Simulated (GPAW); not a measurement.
# Near-edge structure at the Be K edge of BePd (Pm-3m), part 2 of 3

Aim: the near-edge shape at the Be K edge of BePd (Pm-3m), and what the core hole does to it.

GPAW 26.7.0; X-ray absorption from dipole matrix elements to empty bands, plane-wave PAW LDA.

So far. Step 2 (Ground state of the crystal): The mesh shows no gap, so the system is treated as a metal and the core electron is put at the Fermi level (neutral cell). Step 3 (Spectrum without a core hole, Be atom 2): Main maxima below 24 eV (height): 0.3 eV (0.73), 2.1 eV (0.87), 6.3 eV (2.03), 8.0 eV (3.05) and 16.0 eV (0.99). A K edge sees empty p states on the absorber.

## (5) Spectrum with XCH, Be atom 2

The holes are 6.9 Å apart. In GPAW the data set carries the hole's charge, so charge=0 means a charged cell and charge=-1 a neutral one. The excited electron is kept in the cell, where it fills the lowest empty states and screens the hole. After the field has converged, empty bands are computed with the density fixed and the dipole matrix elements are summed.

xas.py

```python
import numpy as np
from ase import Atoms
from ase.parallel import parprint, paropen
from gpaw import GPAW, PW, FermiDirac, Mixer, MixerDif, setup_paths
from gpaw.test import gen
setup_paths.insert(0, '.')
gen('Be', name='fch1s', xcname='LDA', corehole=(1, 0, 1), write_xml=True)
from gpaw.mpi import world
world.barrier()

atoms = Atoms('Pd12Be12',
    cell=[[-5.626, 2.813, -2.813],
     [2.813, -5.626, -2.813],
     [-2.813, -5.626, 2.813]],
    scaled_positions=[[0.66666667, 0.70833333, 0.875],
     [0.66666667, 0.95833333, 0.125],
     [0, 0.875, 0.375],
     [0.33333333, 0.04166667, 0.875],
     [0.66666667, 0.20833333, 0.375],
     [0, 0.375, 0.875],
     [0.33333333, 0.79166667, 0.625],
     [0, 0.125, 0.625],
     [0.33333333, 0.29166667, 0.125],
     [0.66666667, 0.45833333, 0.625],
     [0, 0.625, 0.125],
     [0.33333333, 0.54166667, 0.375],
     [0, 0, 0],
     [0, 0.25, 0.25],
     [0.33333333, 0.16666667, 0.5],
     [0.66666667, 0.33333333, 0],
     [0, 0.5, 0.5],
     [0.33333333, 0.66666667, 0],
     [0.66666667, 0.08333333, 0.75],
     [0.33333333, 0.41666667, 0.75],
     [0.66666667, 0.58333333, 0.25],
     [0, 0.75, 0.75],
     [0.33333333, 0.91666667, 0.25],
     [0.66666667, 0.83333333, 0.5]],
    pbc=True)
atoms.calc = calc = GPAW(legacy_gpaw=True, mode=PW(430, force_complex_dtype=True), xc='LDA', setups={12: 'fch1s'},
    kpts={'size': (3, 3, 3), 'gamma': True}, occupations=FermiDirac(0.1),
    charge=-1, mixer=Mixer(0.1, 5, 50), maxiter=150,
    convergence={'density': 0.0001, 'eigenstates': 1e-6}, txt='scf.txt')
energy = atoms.get_potential_energy() + calc.get_reference_energy()
ef = calc.get_fermi_level()
out = dict(energy=energy, fermi=ef, forces=atoms.get_forces().tolist())
parprint(f'all-electron energy {energy:.4f} eV, Fermi level {ef:.4f} eV')
ev = np.array([[calc.get_eigenvalues(k, s) for k in range(len(calc.get_ibz_k_points()))] for s in range(calc.get_number_of_spins())])
out['homo'], out['lumo'], out['counts'] = ev[ev < ef].max(), ev[ev > ef].min(), sorted(set((ev < ef).sum((0, 2)).tolist()))
out['filled'] = (ev[:, 0] < ef).sum(1).tolist()

from ase.units import Ha
from gpaw.xas import dipole_matrix_elements
nb = int(calc.get_number_of_electrons() / 2) + 221
top, nb = nb, nb + 8 + nb // 12
nscf = calc.fixed_density(kpts={'size': (4, 4, 3), 'gamma': True}, nbands=nb,
    convergence={'bands': top, 'eigenstates': 1e-5}, maxiter=60, txt='nscf.txt')
cell = atoms.cell.array
ops = [cell.T @ U.T @ np.linalg.inv(cell.T) for U in nscf.wfs.kd.symmetry.op_scc]
E = np.arange(-6, 34, 0.1)
fwhm = np.interp(E, [4, 25], [0.9, 3.5])
Y, X, zero, highest = 0, 0, 1e9, 1e9
for spin in range(nscf.get_number_of_spins()):
    wfs = nscf.wfs
    A = dipole_matrix_elements(wfs.setups[12])
    eps = np.zeros((wfs.kd.nibzkpts, nb))
    d = np.zeros((3, A.shape[1], wfs.kd.nibzkpts, nb), complex)
    for kpt in wfs.kpt_u:
        if kpt.s == spin and 12 in kpt.P_ani:
            eps[kpt.k] = kpt.eps_n * Ha
            d[:, :, kpt.k] = (kpt.weight * wfs.nspins / 2) ** 0.5 * np.inner(A, kpt.P_ani[12])
    world.sum(eps)
    world.sum(d)
    T = np.einsum('amkn,bmkn->abkn', d, d.conj()).real
    T = sum(np.einsum('ai,ijkn,bj->abkn', R, T, R) for R in ops) / len(ops)
    empty = eps > ef
    zero, highest = min(zero, eps[empty].min()), min(highest, eps[:, top - 1].min())
    lines = [(eps, T, empty)] if spin == 0 else lines + [(eps, T, empty)]
for eps, T, empty in lines:
    f = np.einsum('aakn->akn', T).reshape(3, -1)
    x = eps.ravel() - zero
    w = np.interp(x, E, fwhm) / 2.35482
    g = np.exp(-0.5 * ((E[:, None] - x) / w) ** 2) / (w * (2 * np.pi) ** 0.5)
    Y = Y + (f * empty.ravel()) @ g.T
    X = X + (f * ~empty.ravel()) @ g.T
out.update(E=E.round(2).tolist(), xas=Y.tolist(), xes=X.tolist(), zero=zero, valid=highest - zero, nk=len(eps), nb=nb)
for i in range(0, len(E), 10):
    parprint(f'{E[i]:7.2f}', *(f'{v:10.3e}' for v in Y[:, i]))
import json
with paropen('out.json', 'w') as f:
    json.dump(out, f)
```

Launch:

```sh
OMP_NUM_THREADS=1 mpirun -n 4 gpaw python xas.py
```

Numbers of over 12 decimals in the logs are rounded to 6 here.

What it wrote:

```text
Input parameters:
  charge: -1
  convergence: {density: 0.0001,
                eigenstates: 1e-06}
  kpts: {gamma: True,
         size: (3, 3, 3)}
  maxiter: 150
  mixer: {backend: pulay,
          beta: 0.1,
          method: separate,
          nmaxold: 5,
          weight: 50}
  mode: {ecut: 430.0,
         force_complex_dtype: True,
         name: pw}
  occupations: {fixmagmom: False,
                name: fermi-dirac,
                width: 0.1}
  setups: {12: fch1s}

Initialize ...

[... PAW data sets ...]

Reference energy: -1649768.467749  # eV

Spin-paired calculation

[... convergence settings ...]
Symmetries present (total): 4
  [... symmetry matrices ...]

27 k-points: 3 x 3 x 3 Monkhorst-Pack grid
10 k-points in the irreducible part of the Brillouin zone
       k-points in crystal coordinates                weights
   0:     0.00000000    0.00000000    0.00000000          1/27
   1:     0.00000000    0.00000000    0.33333333          2/27
   2:     0.33333333   -0.33333333   -0.33333333          4/27
   3:     0.33333333   -0.33333333    0.00000000          4/27
   4:     0.33333333   -0.33333333    0.33333333          4/27
   5:     0.33333333    0.00000000    0.00000000          2/27
   6:     0.33333333    0.00000000    0.33333333          4/27
   7:     0.33333333    0.33333333   -0.33333333          2/27
   8:     0.33333333    0.33333333    0.00000000          2/27
   9:     0.33333333    0.33333333    0.33333333          2/27

Wave functions: Plane wave expansion
  Cutoff energy: 430.000 eV
  Number of coefficients (min, max): 5385, 5413
  Pulay-stress correction: 0.000000 eV/Ang^3 (de/decut=0.000000)
  Using FFTW library
  Wavefunction extrapolation:
    Improved wavefunction reuse through dual PAW basis

Occupation numbers: Fermi-Dirac:
  width: 0.1000  # eV

Eigensolver
   Davidson(niter=2)

Densities:
  Coarse grid: 35*35*35 grid
  Fine grid: 70*70*70 grid
  Total Charge: 0.000000

Density mixing:
  Method: separate
  Backend: pulay
  Linear mixing parameter: 0.1
  old densities: 5
  Width of damping distribution: 1.1
  Damping of long wavelength oscillations: 50

[... Hamiltonian set-up ...]
Number of atoms: 24
Number of atomic orbitals: 192
Number of bands in calculation: 135
Number of valence electrons: 217
Bands to converge: occupied

... initialized

Initializing position-dependent things.

Density initialized from atomic densities
Creating initial wave functions:
  135 bands from LCAO basis set

             Pd     Pd    Be
           Be     Be     Be
               Pd Pd  Pd
                Be Be  Be
             Pd     Pd     Pd
                  Be Be  Be
            Pd    Pd     Pd
                Be     Be
                    Pd

Atomic positions and initial magnetic moments

Positions:
   0 Pd    -4.219500   -7.032500   -1.406500    ( 0.0000,  0.0000,  0.0000)
   1 Pd    -1.406500   -4.219500   -4.219500    ( 0.0000,  0.0000,  0.0000)
   2 Pd     1.406500   -7.032500   -1.406500    ( 0.0000,  0.0000,  0.0000)
   3 Pd    -4.219500   -4.219500    1.406500    ( 0.0000,  0.0000,  0.0000)
   4 Pd    -4.219500   -1.406500   -1.406500    ( 0.0000,  0.0000,  0.0000)
   5 Pd    -1.406500   -7.032500    1.406500    ( 0.0000,  0.0000,  0.0000)
   6 Pd    -1.406500   -7.032500   -1.406500    ( 0.0000,  0.0000,  0.0000)
[...]
21 Be    -0.000000   -8.439000    0.000000    ( 0.0000,  0.0000,  0.0000)
  22 Be     0.000000   -5.626000   -2.813000    ( 0.0000,  0.0000,  0.0000)
  23 Be    -2.813000   -5.626000   -2.813000    ( 0.0000,  0.0000,  0.0000)

Unit cell:
           periodic     x           y           z      points  spacing
  1. axis:    yes   -5.626000    2.813000   -2.813000    35     0.1705
  2. axis:    yes    2.813000   -5.626000   -2.813000    35     0.1630
  3. axis:    yes   -2.813000   -5.626000    2.813000    35     0.1856

  Lengths:   6.890415   6.890415   6.890415
  Angles:   70.528779  99.594068 120.000000

Effective grid spacing dv^(1/3) = 0.1840

iter:   1  -196.554424
iter:   2  -158.207261   -0.38  -0.94
iter:   3  -140.011035   -0.01  -1.12
iter:   4  -140.110586   -1.12  -1.75
iter:   5  -139.885778   -2.19  -1.81
iter:   6  -139.324072   -2.15  -1.84
iter:   7  -139.325273   -2.75  -2.75
iter:   8  -139.315323c  -3.60  -2.81
iter:   9  -139.315028c  -4.06  -3.04
iter:  10  -139.315101c  -4.44  -3.24
iter:  11  -139.315394c  -4.77  -3.56
iter:  12  -139.315252c  -5.37  -3.63
iter:  13  -139.315196c  -5.70  -3.74
iter:  14  -139.315159c  -6.22c -4.00c

Converged after 14 iterations.

Dipole moment: (-0.000000, 0.000000, 0.000000) |e|*Ang

Energy contributions relative to reference atoms: (reference = -1649768.467749)

Kinetic:         -7.948030
Potential:      -41.092190
External:        +0.000000
XC:             -88.395133
Entropy (-ST):   -0.342447
Local:           -1.708583
SIC:             +0.000000
--------------------------
Free energy:   -139.486383
Extrapolated:  -139.315159

Showing only first 2 kpts
 Kpt  Band  Eigenvalues  Occupancy
  0   106      8.47024    1.99998
  0   107      9.57154    1.31906
  0   108      9.72602    0.58487
  0   109      9.93040    0.10164

  1   106      8.44618    1.99999
  1   107      9.62231    1.07660
  1   108      9.65450    0.91601
[...]
Fermi level: 9.63766

No gap
No difference between direct/indirect transitions

Forces in eV/Ang:
  0 Pd   -0.28744   -0.29217   -0.28103
  1 Pd   -0.28103    0.29217   -0.28744
  2 Pd    0.30902    0.30154   -0.30902
  3 Pd    0.28103   -0.29217    0.28744
  4 Pd    0.00424    0.01530   -0.01107
  5 Pd   -0.29125    0.29056    0.29125
  6 Pd   -0.00424   -0.01530    0.01107
[...]
21 Be   -0.00597    0.03335    0.00597
 22 Be   -0.04037    0.00441   -0.01236
 23 Be    0.02429    0.00000    0.02429
Scalar-relativistic atomic LDA calculation for Be (Beryllium, Z=4)
Core hole in 1s state (1s occupation: 1.0)
300 radial gridpoints.
|------------------------------------------------|
|------------------------------------------------|
[... the atom generator's iteration count ...]

Energy contributions:
-------------------------
Kinetic:       +9.701966
XC:            -1.472815
Potential:    -18.021290
-------------------------
Total:         -9.792139

state      eigenvalue         ekin         rmax
-----------------------------------------------
1s^1.0 :    -5.492520     7.494738        0.256
2s^2.0 :    -0.657310     1.103614        1.598
2p^0.0 :    -0.520184     1.009887        1.393
-----------------------------------------------
(units: Bohr and Hartree)

Generating PAW setup
Kinetic energy of the core from tauc = 7.496378
Cutoffs:
rc(s)=1.500
rc(p)=1.500
rc(d)=1.500
rc(vbar)=1.350
rc(comp)=1.500
rc(nct)=1.500

Kinetic energy of the core states: 7.494738
Charge: 1.0
Core electrons: 1.0
Valence electrons: 2.0
Pseudo-core charge: 0.042972
Shape function alpha=4.444
Pseudo-electron charge 2.094167
state    eigenvalue         norm
--------------------------------
2s(2) :    -0.657310     1.025597
*s    :     0.342690
2p(0) :    -0.520184     0.946535
*p    :     0.479816
*d    :     0.000000
--------------------------------

Diagonalizing with gridspacing h=0.050

state   all-electron     PAW
-------------------------------
2s:      -0.657310    -0.657497
2p:      -0.520184    -0.520683
*d:                   -0.085123
*f:                   -0.016603
-------------------------------
all-electron energy -1649907.7829 eV, Fermi level 9.6377 eV
[...]
31.00  5.191e-04  5.144e-04  5.191e-04
  32.00  5.168e-04  5.165e-04  5.168e-04
  33.00  5.242e-04  5.268e-04  5.242e-04
```

Elapsed: 8.3 min, on 4 MPI ranks of Arm Neoverse V1, shared host; peak memory 0.67 GiB; 33 min of CPU time.

The Be K spectrum, Be atom 2, excited-electron core hole (neutral cell) (energy from the lowest empty level; intensity scaled to a mean of 1 over the first 20 eV):

| E (eV) | intensity |
| --- | --- |
| -2.0 | 0.00 |
| -1.4 | 0.00 |
| -0.8 | 0.02 |
| -0.2 | 0.36 |
| 0.4 | 0.97 |
| 1.0 | 0.97 |
| 1.6 | 1.12 |
| 2.2 | 1.08 |
| 2.8 | 0.92 |
| 3.4 | 1.04 |
| 4.0 | 1.15 |
| 4.6 | 2.26 |
| 5.2 | 3.76 |
| 5.8 | 3.02 |
| 6.4 | 1.94 |
| 7.0 | 1.52 |
| 7.6 | 1.23 |
| 8.2 | 0.95 |
| 8.8 | 0.66 |
| 9.4 | 0.40 |
| 10.0 | 0.28 |
| 10.6 | 0.28 |
| 11.2 | 0.33 |
| 11.8 | 0.41 |
| 12.4 | 0.48 |
| 13.0 | 0.54 |
| 13.6 | 0.61 |
| 14.2 | 0.71 |
| 14.8 | 0.79 |
| 15.4 | 0.82 |
| 16.0 | 0.82 |
| 16.6 | 0.80 |
| 17.2 | 0.76 |
| 17.8 | 0.71 |
| 18.4 | 0.64 |
| 19.0 | 0.59 |
| 19.6 | 0.56 |
| 20.2 | 0.56 |
| 20.8 | 0.56 |
| 21.4 | 0.57 |
| 22.0 | 0.58 |
| 22.6 | 0.59 |
| 23.2 | 0.59 |
| 23.8 | 0.60 |
| 24.4 | 0.62 |
| 25.0 | 0.65 |
| 25.6 | 0.70 |
| 26.2 | 0.75 |
| 26.8 | 0.79 |
| 27.4 | 0.80 |
| 28.0 | 0.78 |
| 28.6 | 0.72 |
| 29.2 | 0.64 |
| 29.8 | 0.56 |
| 30.4 | 0.50 |
| 31.0 | 0.47 |
| 31.6 | 0.46 |

Main maxima below 24 eV (height): 1.9 eV (1.20), 5.3 eV (3.78) and 15.6 eV (0.83). 

The total-energy difference is 115.03 eV. One term is added: -4.44 eV, since the hole is spin-paired here and a spin-polarised one costs that much less in the free atom (computed apart). The photon energy is then 110.59 eV. The tabulated edge of the element is 111.5 eV. The functional leaves an error in such absolute values: in the free atom LDA prices this hole 1.6 eV below PBE (computed apart), and PBE is itself good to a few eV.

## (6) Spectrum with HCH, Be atom 2

The holes are 6.9 Å apart. The data set carries half a charge, which charge=0 leaves uncompensated but for the background. Half a hole is Slater's transition state, a compromise that weakens the attraction. After the field has converged, empty bands are computed with the density fixed and the dipole matrix elements are summed.

Changed against the first core-hole run: core hole from full to half.

xas.py, as its differences from that of step 5:

```diff
@@ -6,3 +6,3 @@
 setup_paths.insert(0, '.')
-gen('Be', name='fch1s', xcname='LDA', corehole=(1, 0, 1), write_xml=True)
+gen('Be', name='hch1s', xcname='LDA', corehole=(1, 0, 0.5), write_xml=True)
 from gpaw.mpi import world
@@ -39,5 +39,5 @@
     pbc=True)
-atoms.calc = calc = GPAW(legacy_gpaw=True, mode=PW(430, force_complex_dtype=True), xc='LDA', setups={12: 'fch1s'},
+atoms.calc = calc = GPAW(legacy_gpaw=True, mode=PW(430, force_complex_dtype=True), xc='LDA', setups={12: 'hch1s'},
     kpts={'size': (3, 3, 3), 'gamma': True}, occupations=FermiDirac(0.1),
-    charge=-1, mixer=Mixer(0.1, 5, 50), maxiter=150,
+    charge=0, mixer=Mixer(0.1, 5, 50), maxiter=150,
     convergence={'density': 0.0001, 'eigenstates': 1e-6}, txt='scf.txt')
```

What it wrote:

```text
Input parameters:
  convergence: {density: 0.0001,
                eigenstates: 1e-06}
  kpts: {gamma: True,
         size: (3, 3, 3)}
  maxiter: 150
  mixer: {backend: pulay,
          beta: 0.1,
          method: separate,
          nmaxold: 5,
          weight: 50}
  mode: {ecut: 430.0,
         force_complex_dtype: True,
         name: pw}
  occupations: {fixmagmom: False,
                name: fermi-dirac,
[...]
*p    :     0.733499
*d    :     0.000000
--------------------------------

Diagonalizing with gridspacing h=0.050

state   all-electron     PAW
-------------------------------
2s:      -0.409670    -0.409791
2p:      -0.266501    -0.266765
*d:                   -0.011631
*f:                    0.030274
-------------------------------
all-electron energy -1649974.0299 eV, Fermi level 9.5829 eV
[...]
32.00  6.569e-04  6.529e-04  6.569e-04
  33.00  6.646e-04  6.628e-04  6.646e-04
[key lines of the parts left out:]
Converged after 14 iterations.
Dipole moment: (-0.000000, 0.000000, -0.000000) |e|*Ang
Free energy:   -136.792249
Fermi level: 9.58292
```

The job ended after 8.2 min (4 MPI ranks; peak memory 0.67 GiB).

| E (eV) | first run | this run |
| --- | --- | --- |
| -2.0 | 0.00 | 0.00 |
| -1.0 | 0.01 | 0.00 |
| 0.0 | 0.59 | 0.38 |
| 1.0 | 0.97 | 0.75 |
| 2.0 | 1.18 | 0.85 |
| 3.0 | 0.98 | 0.62 |
| 4.0 | 1.15 | 0.58 |
| 5.0 | 3.48 | 1.44 |
| 6.0 | 2.58 | 2.84 |
| 7.0 | 1.52 | 2.58 |
| 8.0 | 1.04 | 1.95 |
| 9.0 | 0.57 | 1.15 |
| 10.0 | 0.28 | 0.48 |
| 11.0 | 0.31 | 0.37 |
| 12.0 | 0.43 | 0.45 |
| 13.0 | 0.54 | 0.54 |
| 14.0 | 0.67 | 0.66 |
| 15.0 | 0.81 | 0.83 |
| 16.0 | 0.82 | 0.89 |
| 17.0 | 0.78 | 0.87 |
| 18.0 | 0.69 | 0.81 |
| 19.0 | 0.59 | 0.69 |
| 20.0 | 0.56 | 0.62 |
| 21.0 | 0.57 | 0.61 |
| 22.0 | 0.58 | 0.62 |
| 23.0 | 0.59 | 0.62 |
| 24.0 | 0.61 | 0.63 |
| 25.0 | 0.65 | 0.66 |
| 26.0 | 0.73 | 0.74 |
| 27.0 | 0.79 | 0.84 |
| 28.0 | 0.78 | 0.89 |
| 29.0 | 0.67 | 0.83 |
| 30.0 | 0.54 | 0.70 |
| 31.0 | 0.47 | 0.58 |
| 32.0 | 0.47 | 0.55 |

The scaled spectrum changes by 45 % r.m.s. A shift of +1.0 eV leaves 23 %. The highest intensity below 16 eV goes from 5.3 eV (3.78) to 6.2 eV (2.88).

## (7) Reference energy of the supercell

The cutoff changes for the next run, so it gets a reference energy of its own.

scf.py

```python
import numpy as np
from ase import Atoms
from ase.parallel import parprint, paropen
from gpaw import GPAW, PW, FermiDirac, Mixer, MixerDif, setup_paths
from gpaw.test import gen
setup_paths.insert(0, '.')
gen('Be', name='nch1s', xcname='LDA', corehole=(1, 0, 0), write_xml=True)
from gpaw.mpi import world
world.barrier()

atoms = Atoms('Pd12Be12',
    cell=[[-5.626, 2.813, -2.813],
     [2.813, -5.626, -2.813],
     [-2.813, -5.626, 2.813]],
    scaled_positions=[[0.66666667, 0.70833333, 0.875],
     [0.66666667, 0.95833333, 0.125],
     [0, 0.875, 0.375],
     [0.33333333, 0.04166667, 0.875],
     [0.66666667, 0.20833333, 0.375],
     [0, 0.375, 0.875],
     [0.33333333, 0.79166667, 0.625],
     [0, 0.125, 0.625],
     [0.33333333, 0.29166667, 0.125],
     [0.66666667, 0.45833333, 0.625],
     [0, 0.625, 0.125],
     [0.33333333, 0.54166667, 0.375],
     [0, 0, 0],
     [0, 0.25, 0.25],
     [0.33333333, 0.16666667, 0.5],
     [0.66666667, 0.33333333, 0],
     [0, 0.5, 0.5],
     [0.33333333, 0.66666667, 0],
     [0.66666667, 0.08333333, 0.75],
     [0.33333333, 0.41666667, 0.75],
     [0.66666667, 0.58333333, 0.25],
     [0, 0.75, 0.75],
     [0.33333333, 0.91666667, 0.25],
     [0.66666667, 0.83333333, 0.5]],
    pbc=True)
atoms.calc = calc = GPAW(legacy_gpaw=True, mode=PW(300, force_complex_dtype=True), xc='LDA', setups={12: 'nch1s'},
    kpts={'size': (3, 3, 3), 'gamma': True}, occupations=FermiDirac(0.1),
    charge=0, mixer=Mixer(0.1, 5, 50), maxiter=150,
    convergence={'density': 0.0001, 'eigenstates': 1e-6}, txt='scf.txt')
energy = atoms.get_potential_energy() + calc.get_reference_energy()
ef = calc.get_fermi_level()
out = dict(energy=energy, fermi=ef, forces=atoms.get_forces().tolist())
parprint(f'all-electron energy {energy:.4f} eV, Fermi level {ef:.4f} eV')
ev = np.array([[calc.get_eigenvalues(k, s) for k in range(len(calc.get_ibz_k_points()))] for s in range(calc.get_number_of_spins())])
out['homo'], out['lumo'], out['counts'] = ev[ev < ef].max(), ev[ev > ef].min(), sorted(set((ev < ef).sum((0, 2)).tolist()))
out['filled'] = (ev[:, 0] < ef).sum(1).tolist()
import json
with paropen('out.json', 'w') as f:
    json.dump(out, f)
```

Launch:

```sh
OMP_NUM_THREADS=1 mpirun -n 4 gpaw python scf.py
```

What it wrote:

```text
Input parameters:
  convergence: {density: 0.0001,
                eigenstates: 1e-06}
  kpts: {gamma: True,
         size: (3, 3, 3)}
  maxiter: 150
  mixer: {backend: pulay,
          beta: 0.1,
          method: separate,
          nmaxold: 5,
          weight: 50}
  mode: {ecut: 300.0,
         force_complex_dtype: True,
         name: pw}
  occupations: {fixmagmom: False,
                name: fermi-dirac,
[...]
2s(2) :    -0.205785     0.998227
*s    :     0.794215
2p(0) :    -0.077135     0.989984
*p    :     0.922865
*d    :     0.000000
--------------------------------

Diagonalizing with gridspacing h=0.050

state   all-electron     PAW
-------------------------------
2s:      -0.205785    -0.205855
2p:      -0.077135    -0.077225
*d:                    0.040062
*f:                    0.071942
-------------------------------
all-electron energy -1650019.7158 eV, Fermi level 9.6147 eV
[key lines of the parts left out:]
Converged after 14 iterations.
Dipole moment: (-0.000000, 0.000000, 0.000000) |e|*Ang
Free energy:   -124.693972
Fermi level: 9.61466
```

Wall time 52 s (4 MPI ranks); peak memory 0.27 GiB; 3.4 min of CPU time.

Reference energy: -1650019.716 eV with the cores included.

(Part 2 of 3 ends here.)

[Banner, clock and machine lines of the logs are left out without a mark of their own.]

[Logs are printed without paths, hosts, clocks, repeated set-up lines and the standing remarks that a program may print on its own settings, such as how far it seeks lower states.]

[Hosts, paths, dates, database ids (printed as entryN), source tags and the programs' standing remarks are cut or masked in the printed files.]

[Lists of maxima count a maximum above −3 eV only where it reaches 4 % of the highest in the window and stands out from its surroundings by 2 % of it (1.5 % where it reaches 55 %); shoulders and weaker maxima are passed over, and of the rest the first, up to two pre-edge ones and the few strongest are named.]
